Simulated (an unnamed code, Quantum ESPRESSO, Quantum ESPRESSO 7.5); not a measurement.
## 1T-CaF2, 2 layers, AB stacking in a field-effect set-up

Wanted: induced charge and band edges of 1T-CaF2, 2 layers, AB stacking beside a charged plate.

Calculated with Quantum ESPRESSO 7.5; plane-wave DFT, LDA, GBRV ultrasoft pseudopotentials (geometry by the unnamed code with PAW datasets; geometry under PBE-D3(BJ)).

## Step 1: Starting point

The cell holds 6 atoms: 4 F and 2 Ca. Cell: a = 3.580 Å, b = 3.580 Å, c = 28.976 Å, α = 90.0°, β = 90.0°, γ = 120.0°. It derives from CaF2. Vacuum lies along c.

This sheet is a model structure: its symmetry is held, and its stability is not tested here.

## Step 2: Geometry from the unnamed code

The geometry comes first, from a plane-wave PAW code, so that the later runs on this slab share one structure.

input.yaml reads:

```yaml
crystal:
  lattice:
    - [3.58, 0.0, 0.0]
    - [-1.79, 3.1003709455, 0.0]
    - [0.0, 0.0, 28.975890459]
  atoms:
    - { symbol: F, position: [0.6666666667, 0.3333333333, 0.379625952] }
    - { symbol: Ca, position: [0.0, 0.0, 0.4113410296] }
    - { symbol: F, position: [0.3333333333, 0.6666666667, 0.4430561072] }
    - { symbol: F, position: [0.0, 0.0, 0.5569438928] }
    - { symbol: Ca, position: [0.3333333333, 0.6666666667, 0.5886589704] }
    - { symbol: F, position: [0.6666666667, 0.3333333333, 0.620374048] }
kpoints:
  mp_grid: { grid: [12, 12, 1] }
hamiltonian:
  xc: pbe
  dispersion: d3bj
scf:
  occupations: { method: fermi_dirac, width: 0.05 }
  convergence: { dr2_threshold: 1.0e-08 }
efield:
  axis: 3
  dipole_correction: true
  ramp_position: 0.97
  ramp_width: 0.04
relax:
  f_tol: 0.01
  cell: { fix: [c, alpha, beta] }
output:
  write_potential: true
  write_density: true
  volumetric_format: npy
```

Launch:

```
$ dft run input.yaml --threads 4 --pin off --max-ram 8192MiB --backend cpu --events-out ev --progress --plain --runs-dir out
```

Numbers of over 12 decimals in the logs are rounded to 6 here.

Output:

```text
Warning: relax.cell: scf.convergence.dr2_threshold = 1e-8 eV is looser than the 6e-10 eV advised for a relaxation that steers and ends on the stress (1e-10 eV for each atom of the cell: 6). What an SCF threshold leaves in a stress goes as its square root, and in the free energy as the threshold itself, and one threshold admits the most on a small cell: [figures from the program's tests cut] Set scf.convergence.dr2_threshold to 6e-10 eV or tighter. The threshold is an SCF's pass mark: one that does not reach it within its budget of iterations ends unconverged, or closes short of it on a stop that the run arms, and scf.convergence.dr2_threshold's page says what that costs each kind of run
Engine: dft, aarch64-unknown-linux-gnu
Pseudopotentials: kind: paw
Pseudopotential: F, paw, valence charge 7, recommended cutoff 420 eV (normal), F.paw
Pseudopotential: Ca, paw, valence charge 10, recommended cutoff 420 eV (normal), Ca.paw
Functional definition: PBE
  parameter kappa = 0.804
  parameter beta = 0.066725
  exchange = pbe_x(kappa = kappa, mu = beta*pi^2/3)
  correlation = pbe_c(beta = beta)
Crystal: 6 atoms, lattice volume = 321.613 Å³
Basis set: ecut = 420 eV, 6175 PW (Γ), exchange–correlation on 48×48×400 points (8 copies of the dense FFT grid, shifted against one another)
Bands: 30, of which v1, the nominal top of the filled ones, is band 24 counted from 1 (23 counted from 0)
Symmetry: 6 space group operations
k-points: 19 of 144 (time reversal used)
Non-local potential: F, projectors of the file, l = 0: 2, l = 1: 2, l = 2: 1
Non-local potential: Ca, projectors of the file, l = 0: 3, l = 1: 2, l = 2: 2
PAW form: soft (Blöchl's): semilocal exchange-correlation on the pseudo side does not see the compensation charge
PAW one-centre angular grid: F, 110 points (default); XC on 64 Gauss nodes
PAW one-centre angular grid: Ca, 110 points (default); XC on 64 Gauss nodes
Initial density: superposition of atomic densities (neutral atoms: chi_scale 0, normalization atom), corrected by the library's trained network
Initial wavefunctions: pseudopotential atomic-orbital guess
Functional: x = pbe(κ = 0.804, μ = 0.219515), c = pbe(β = 0.066725)
SCF iter   1: F=—  HF=-6879.335615 eV  |F-HF|=—  |Δ(HF+E_count)|=         —  Δρ=8.52e-4  dr2=3.09e-3  ethr=1.77e-3  p=0.000 e·Å  D=2.62e-7 V/Å  ΔV_dip=-0.00 eV  dr2_dipole=1.65e-11  V_vac-E_F(+/−)=5.01/5.01 eV  ⟨swp⟩=13.2  Hψ=3961  notcnv=0
efield: sawtooth ramp at fractional position 0.9700 (set: `efield.ramp_position`, or a place that a band, a saddle search or an elastic batch's reference lends), width 0.0400; the density the first Hamiltonian is built on has a dipole p = 0.000 e·Å; the dipole correction subtracts the counter field D = 2.62e-7 V/Å, which shifts the + side's vacuum level by -0.00 eV against the − side's; the planar-averaged density in the ramp window peaks in size at 4.8e-7 e/Å³
preconditioner: auto → Resta (q_TF=auto, 1.987 Å⁻¹)  ε∞=1.6  [insulator: Δε(μ)=6.901 eV  Ē_g=17.550 eV  σ=0.050 eV  W_gap=1.00  n_scr=18 (ndim 8)  ℏωp=13.7 eV  f_vac=0.707  D(μ)=0.00/eV (n_scr^D=0)  ε∞_Penn≈1.6  vacuum switching on, ρ_ref=2.2e-2 e/Å³]
SCF iter   2: F=—  HF=-6879.336721 eV  |F-HF|=—  |Δ(HF+E_count)|=   1.11e-3  Δρ=8.26e-4  dr2=1.46e-3  ethr=6.43e-6  p=0.000 e·Å  D=3.31e-6 V/Å  ΔV_dip=-0.00 eV  dr2_dipole=9.63e-11  V_vac-E_F(+/−)=5.07/5.07 eV  ⟨swp⟩=2.7  Hψ=1355  notcnv=0  defer=33
SCF iter   3: F=—  HF=-6879.336528 eV  |F-HF|=—  |Δ(HF+E_count)|=   1.93e-4  Δρ=1.63e-4  dr2=1.10e-4  ethr=3.03e-6  p=0.000 e·Å  D=4.84e-6 V/Å  ΔV_dip=-0.00 eV  dr2_dipole=6.18e-12  V_vac-E_F(+/−)=5.10/5.10 eV  ⟨swp⟩=2.0  Hψ=767  notcnv=0  defer=33
SCF iter   4: F=—  HF=-6879.336788 eV  |F-HF|=—  |Δ(HF+E_count)|=   2.59e-4  Δρ=1.02e-4  dr2=2.37e-5  ethr=2.29e-7  p=0.000 e·Å  D=2.12e-6 V/Å  ΔV_dip=-0.00 eV  dr2_dipole=1.10e-11  V_vac-E_F(+/−)=5.14/5.14 eV  ⟨swp⟩=2.2  Hψ=850  notcnv=0  defer=33
SCF iter   5: F=—  HF=-6879.336761 eV  |F-HF|=—  |Δ(HF+E_count)|=   2.62e-5  Δρ=1.27e-5  dr2=3.02e-7  ethr=4.94e-8  p=0.000 e·Å  D=4.45e-7 V/Å  ΔV_dip=-0.00 eV  dr2_dipole=1.05e-15  V_vac-E_F(+/−)=5.15/5.15 eV  ⟨swp⟩=2.0  Hψ=794  notcnv=0  defer=33
SCF iter   6: F=—  HF=-6879.336698 eV  |F-HF|=—  |Δ(HF+E_count)|=   6.31e-5  Δρ=1.07e-5  dr2=2.37e-7  ethr=6.29e-10  p=0.000 e·Å  D=5.10e-7 V/Å  ΔV_dip=-0.00 eV  dr2_dipole=9.42e-13  V_vac-E_F(+/−)=5.15/5.15 eV  ⟨swp⟩=2.0  Hψ=971  notcnv=0  defer=34
SCF iter   7: F=-6879.336698 eV  HF=-6879.336698 eV  |F-HF|=1.82e-8  |Δ(HF+E_count)|=   4.51e-8  Δρ=1.59e-6  dr2=5.11e-9  ethr=2.08e-11  p=0.000 e·Å  D=7.48e-7 V/Å  ΔV_dip=-0.00 eV  dr2_dipole=3.86e-16  V_vac-E_F(+/−)=5.15/5.15 eV  ⟨swp⟩=7.0  Hψ=3912  notcnv=0
SCF 1 converged in 7 iterations: F = -6879.336698 eV  dr2 = 5.11e-9
  greatest PAW one-centre occupation: 0.995 electrons in one spin orbital (limit 2), on the Ca atom at site 4 (counted from 0), in its partial waves of l = 0
relax step   1: F+E_penalty+E_count = -6879.33669830 eV  Δ(F+E_penalty+E_count) = +0.000e0 eV  max|allowed force component| = 3.401e-1 eV/Å  Δτ_max = 0.0000 Å  P = +0.587 GPa  Ω = 321.613 Å³  fix = [c, alpha, beta]  reactions: c +0.306 GPa  (7 SCF iters, accepted)
Crystal: 6 atoms, lattice volume = 320.877 Å³
Basis set: ecut = 420 eV, 6163 PW (Γ), exchange–correlation on 48×48×400 points (8 copies of the dense FFT grid, shifted against one another)
Initial density: handed on by an earlier stage of this run
Initial wavefunctions: those handed on with the density
iter 1 solved again at ethr=4.86e-4 eV; its pass at ethr=3.10e-3 eV (dr2=2.33e-1 eV) is discarded
SCF iter   1: F=—  HF=-6879.456963 eV  |F-HF|=—  |Δ(HF+E_count)|=         —  Δρ=7.52e-3  dr2=2.34e-1  ethr=4.86e-4  p=0.000 e·Å  D=9.18e-7 V/Å  ΔV_dip=-0.00 eV  dr2_dipole=4.50e-12  V_vac-E_F(+/−)=5.19/5.19 eV  ⟨swp⟩=1.2  Hψ=3393  notcnv=0
efield: sawtooth ramp at fractional position 0.9700 (set: `efield.ramp_position`, or a place that a band, a saddle search or an elastic batch's reference lends), width 0.0400; the density the first Hamiltonian is built on has a dipole p = 0.000 e·Å; the dipole correction subtracts the counter field D = 9.18e-7 V/Å, which shifts the + side's vacuum level by -0.00 eV against the − side's; the planar-averaged density in the ramp window peaks in size at 7.7e-7 e/Å³
preconditioner: auto → Resta (q_TF=auto, 1.988 Å⁻¹)  ε∞=1.6  [insulator: Δε(μ)=6.827 eV  Ē_g=17.583 eV  σ=0.050 eV  W_gap=1.00  n_scr=18 (ndim 8)  ℏωp=13.8 eV  f_vac=0.693  D(μ)=0.00/eV (n_scr^D=0)  ε∞_Penn≈1.6  vacuum switching on, ρ_ref=2.2e-2 e/Å³]
[...]
relax step  14: F+E_penalty+E_count = -6879.77372503 eV  Δ(F+E_penalty+E_count) = +7.754e-4 eV  max|allowed force component| = 3.922e-3 eV/Å  Δτ_max = 0.0093 Å  P = +0.006 GPa  Ω = 346.812 Å³  energy of the carried Pulay correction = -9.854e-4 eV  fix = [c, alpha, beta]  reactions: c +0.005 GPa  (7 SCF iters, accepted)
iter 1 solved again at ethr=3.62e-6 eV; its pass at ethr=3.10e-3 eV (dr2=1.74e-3 eV) is discarded
SCF iter   1: F=—  HF=-6879.775061 eV  |F-HF|=—  |Δ(HF+E_count)|=         —  Δρ=1.86e-5  dr2=1.54e-7  ethr=3.62e-6  p=0.000 e·Å  D=6.57e-7 V/Å  ΔV_dip=-0.00 eV  dr2_dipole=4.02e-12  V_vac-E_F(+/−)=4.90/4.90 eV  ⟨swp⟩=4.0  Hψ=5439  notcnv=0  defer=2
efield: sawtooth ramp at fractional position 0.9700 (set: `efield.ramp_position`, or a place that a band, a saddle search or an elastic batch's reference lends), width 0.0400; the density the first Hamiltonian is built on has a dipole p = 0.000 e·Å; the dipole correction subtracts the counter field D = 6.57e-7 V/Å, which shifts the + side's vacuum level by -0.00 eV against the − side's; the planar-averaged density in the ramp window peaks in size at 6.4e-7 e/Å³
eigensolver tolerance schedule: the retry pair's looser diagonalisation over-reported the residual by 11296.83 of it (diagonalisation noise at an unbounded share of the residual, at the tolerance the schedule requests for it); recorded, not acted on — ethr = c·dr2/N_el stays at c = 1.0e-1
preconditioner: auto → Resta (q_TF=auto, 1.962 Å⁻¹)  ε∞=1.6  [insulator: Δε(μ)=6.998 eV  Ē_g=17.642 eV  σ=0.050 eV  W_gap=1.00  n_scr=24 (ndim 8)  ℏωp=13.2 eV  f_vac=0.743  D(μ)=0.00/eV (n_scr^D=0)  ε∞_Penn≈1.6  vacuum switching on, ρ_ref=2.3e-2 e/Å³]
SCF iter   2: F=—  HF=-6879.774636 eV  |F-HF|=—  |Δ(HF+E_count)|=   4.25e-4  Δρ=7.94e-6  dr2=3.88e-8  ethr=3.21e-10  p=-0.000 e·Å  D=-3.33e-8 V/Å  ΔV_dip=0.00 eV  dr2_dipole=2.67e-12  V_vac-E_F(+/−)=4.90/4.90 eV  ⟨swp⟩=3.4  Hψ=1514  notcnv=0  defer=2
iter 3 met the thresholds in force, and the SCF goes on: an eigenvalue changes by 51.25 meV, over its tolerance of 3.16 meV (output.eigenvalues, Limitations)
SCF iter   3: F=-6879.774669 eV  HF=-6879.774658 eV  |F-HF|=1.06e-5  |Δ(HF+E_count)|=   2.25e-5  Δρ=3.73e-6  dr2=5.69e-9  ethr=2.08e-11  p=0.000 e·Å  D=5.84e-7 V/Å  ΔV_dip=-0.00 eV  dr2_dipole=1.30e-14  V_vac-E_F(+/−)=4.90/4.90 eV  ⟨swp⟩=24.7  Hψ=4877  notcnv=0
iter 4 met the thresholds in force, and the SCF goes on: an eigenvalue changes by 9.43 meV, over its tolerance of 3.16 meV (output.eigenvalues, Limitations)
SCF iter   4: F=-6879.774669 eV  HF=-6879.774668 eV  |F-HF|=1.89e-7  |Δ(HF+E_count)|=   1.04e-5  Δρ=7.80e-7  dr2=1.13e-9  ethr=1.19e-11  p=0.000 e·Å  D=6.25e-7 V/Å  ΔV_dip=-0.00 eV  dr2_dipole=1.29e-16  V_vac-E_F(+/−)=4.90/4.90 eV  ⟨swp⟩=14.2  Hψ=4211  notcnv=0
Mixer restart at iter 4: flushing history
SCF iter   5: F=-6879.774669 eV  HF=-6879.774669 eV  |F-HF|=4.07e-9  |Δ(HF+E_count)|=   1.91e-7  Δρ=1.43e-6  dr2=4.44e-9  ethr=2.36e-12  p=0.000 e·Å  D=6.37e-7 V/Å  ΔV_dip=-0.00 eV  dr2_dipole=1.06e-13  V_vac-E_F(+/−)=4.90/4.90 eV  ⟨swp⟩=7.7  Hψ=3748  notcnv=0
SCF 15 converged in 5 iterations: F = -6879.774669 eV  dr2 = 4.44e-9
relax step  15: F+E_penalty+E_count = -6879.77466866 eV  Δ(F+E_penalty+E_count) = -9.436e-4 eV  max|allowed force component| = 3.926e-3 eV/Å  Δτ_max = 0.0000 Å  P = +0.007 GPa  Ω = 346.812 Å³  fix = [c, alpha, beta]  reactions: c +0.005 GPa  stress off target by 8.45e-3 GPa on what of the cell is left free  SCF on the basis re-selected at this cell (its energy is not comparable with the rows above)  (5 SCF iters)
basis re-selected at this cell: Δ(F+E_penalty+E_count) = -9.436e-4 eV, ΔP = +0.002 GPa vs the last step (what re-selecting the basis moved, of the pressure what is left beyond the Pulay correction that the steps carried, after the strain that the cell walked since its last selection, with what the two solves' SCF thresholds leave and, on support functions, any second-order correction that the steps lacked; it is no m [...]
WARN: The output density's exchange-correlation potential varies sharply where the density is thin. Do not read a vacuum level from v_tot or v_xc, or from such a field of the output density. On a cell that repeats whose density bears no net charge and no dipole along the vacuum's axis use v_es (v_loc + v_h of the components); under efield.dipole_correction with no amplitude use v_es + v_field, which holds any externa [...]
SCF converged after 5 iterations
an eigenvalue changed by more than its tolerance at an iteration that met the thresholds in force, so the SCF went on 2 times, its first undamped step at iteration 4: the last check found none over its tolerance
Free energy (F): -6879.774669 eV
Harris-Foulkes:  -6879.774669 eV  (|F-HF|=4.07e-9)
Internal energy: -6879.774669 eV  (E = F + TS)
E sigma→0 (E₀):  -6879.774669 eV
Fermi energy:    -2.137125 eV
Dipole field:    D = 0.000000 V/Å  (p = 0.000001 e·Å, saw-weighted, corrected)
Work function:   Φ+ = 4.8986 eV   Φ− = 4.8986 eV
Levels:          The Fermi level and band energies are counted from a zero that moves with the ramp; work functions are not
--- Per-component energies (eV) ---
  E_band       = -800.184859
  E_kinetic    = 1386.732922
  E_local      = -54999.929759  (includes V_loc(G=0)·N_el)
  E_nonlocal   = 420.193896
  E_hartree    = 26771.395435
  E_xc         = -597.574231
  E_vxc        = -756.484869  (∫ρ·V_xc dr)
  E_paw        = -2518.978718  (= ΣΔE_a)
  E_vpaw       = -393.491985  (= ΣTr[D̂ρ^β])
  E_aug_tail   = 0.008238  (compensation charges beyond the density's cutoff)
  E_efield     = 0.000000  (sawtooth field / dipole correction)
  E_vefield    = -0.000004  (∫n·V_field dr)
  E_ewald      = 22659.028522
  E_disp       = -0.650973  (pairwise vdW)
  E_smearing   = -0.000000  (= −TS)
  E_closure    = 0.000000  (closes the sum)
  Σ components = -6879.774669   (vs F -6879.774669, Δ=0.00e0)
--- Forces (eV/Å), atoms counted from 1 ---
  atom   1  F      0.00000000    -0.00000000    -0.00392674
  atom   2  Ca     0.00000000     0.00000000     0.00231552
  atom   3  F      0.00000000     0.00000000    -0.00021139
  atom   4  F      0.00000000     0.00000000     0.00021711
  atom   5  Ca     0.00000000     0.00000000    -0.00232062
  atom   6  F      0.00000000     0.00000000     0.00392349
  max |Σ_I F_I| component: 2.62e-6 eV/Å
--- Stress (GPa, compression-positive) ---
        0.008448       0.000000       0.000000
       -0.000000       0.008448       0.000000
        0.000000       0.000000       0.004650
  P = ⅓ Tr σ = 0.0072 GPa (0.072 kbar)
--- Band table (eV; the first three rows and the last of 19) ---
  k-point 0: bands = [... 20 lower, -6.1234, -5.9818, -5.9393, -5.9393, 1.2651, 1.6636, 2.7365, 3.0628, ... 2 higher]
  k-point 1: bands = [... 20 lower, -6.1463, -5.9544, -5.9462, -5.9308, 1.3985, 1.7593, 2.8380, 3.1261, ... 2 higher]
  k-point 2: bands = [... 20 lower, -6.1313, -5.9727, -5.9229, -5.8814, 1.7601, 2.0342, 3.0474, 3.1825, ... 2 higher]
  k-point 18: bands = [... 20 lower, -6.0137, -6.0046, -6.0046, -5.8192, 2.9607, 3.3223, 3.3223, 3.6427, ... 2 higher]
--- Relaxed structure (12 steps of the walk, 12 accepted, 3 SCFs on fresh bases) ---
  F+E_penalty+E_count = -6879.77466866 eV   max|allowed force component| = 3.926e-3 eV/Å   (the final SCF, on the basis selected at the relaxed cell)
  cell:  # Å, volume = 346.8116 Å³
    - [3.717604, 0, 0]
    - [-1.858802, 3.219539, 0]
    - [0, 0, 28.975890459]
  atoms:
    - { symbol: F, position: [0.666667, 0.333333, 0.412266] }
    - { symbol: Ca, position: [0, 0, 0.443100] }
    - { symbol: F, position: [0.333333, 0.666667, 0.472933] }
    - { symbol: F, position: [0, 0, 0.527067] }
    - { symbol: Ca, position: [0.333333, 0.666667, 0.556900] }
    - { symbol: F, position: [0.666667, 0.333333, 0.587734] }
```

It took 60 s on 4 threads of Arm Neoverse V2, shared host; peak memory 0.66 GiB; 3.9 min of CPU time.

Step by step:

```tsv
step	energy less that of the first step (eV)	largest force component (eV/Å)	pressure (GPa)	volume (Å³)
1	0.0000	0.3401	0.59	321.61
2	-0.0673	0.0651	-0.02	320.88
3	-0.1298	0.1323	-0.18	322.48
4	-0.2169	0.1543	-0.17	323.83
5	-0.3180	0.1436	0.00	326.77
6	-0.3221	0.5028	0.55	326.49
7	-0.3863	0.1042	-0.04	334.65
8	-0.4010	0.0190	-0.12	345.03
9	-0.4043	0.0167	-0.02	342.58
10	-0.4044	0.0014	-0.03	342.54
11*	-0.4351	0.0018	0.14	342.54
12	-0.4349	0.0039	0.03	345.66
13*	-0.4378	0.0039	0.03	345.66
14	-0.4370	0.0039	0.01	346.81
15*	-0.4380	0.0039	0.01	346.81
```

Relaxation steps marked * repeat the geometry before them on a plane-wave basis chosen anew for their cell, so energy and pressure can jump there.

Forces are held to the 6 operations that the run works with; a distortion that breaks them can't arise in this run.

```tsv
cell as run	before	after	change
a (Å)	3.580	3.718	+3.8 %
b (Å)	3.580	3.718	+3.8 %
```

The atoms that moved most (Å, along periodic axes as changes of fractional coordinates times the final cell, across vacuum about the mean position):

```tsv
atom	dx	dy	dz	length
F1	0.000	0.000	0.946	0.946
F6	0.000	0.000	-0.946	0.946
Ca5	0.000	0.000	-0.920	0.920
Ca2	0.000	0.000	0.920	0.920
F4	0.000	0.000	-0.866	0.866
F3	0.000	0.000	0.866	0.866
```

Final coordinates:

```xyz
6
Lattice="3.7176 0.0000 0.0000 -1.8588 3.2195 0.0000 0.0000 0.0000 28.9759" Properties=species:S:1:pos:R:3
F     1.8588    1.0732   11.9458
Ca    0.0000    0.0000   12.8392
F     0.0000    2.1464   13.7037
F     0.0000    0.0000   15.2722
Ca    0.0000    2.1464   16.1367
F     1.8588    1.0732   17.0301
```

This step gave:

```
free energy                                                      : -6879.7747 eV
Fermi energy                                                     : -2.137 eV
gap by band count                                                : 6.998 eV
symmetry operations                                              : 6
dipole along the normal                                          : 5.83e-7 e·Å
vacuum level at the upper face over a Fermi level inside the gap : 4.899 eV
vacuum level at the lower face over a Fermi level inside the gap : 4.899 eV
```

[end of part 1 of 8]

[Logs are printed without paths, hosts, clocks, repeated set-up lines and the standing remarks that a program may print on its own settings, such as how far it seeks lower states.]

[Hosts, paths, dates, database ids (printed as entryN), source tags and the programs' standing remarks are cut or masked in the printed files.]

[Maps of the electrostatic potential energy from the unnamed code leave out the sawtooth potential of an applied field or a dipole correction, so their vacuum need not be flat; planar profiles and work functions include it.]
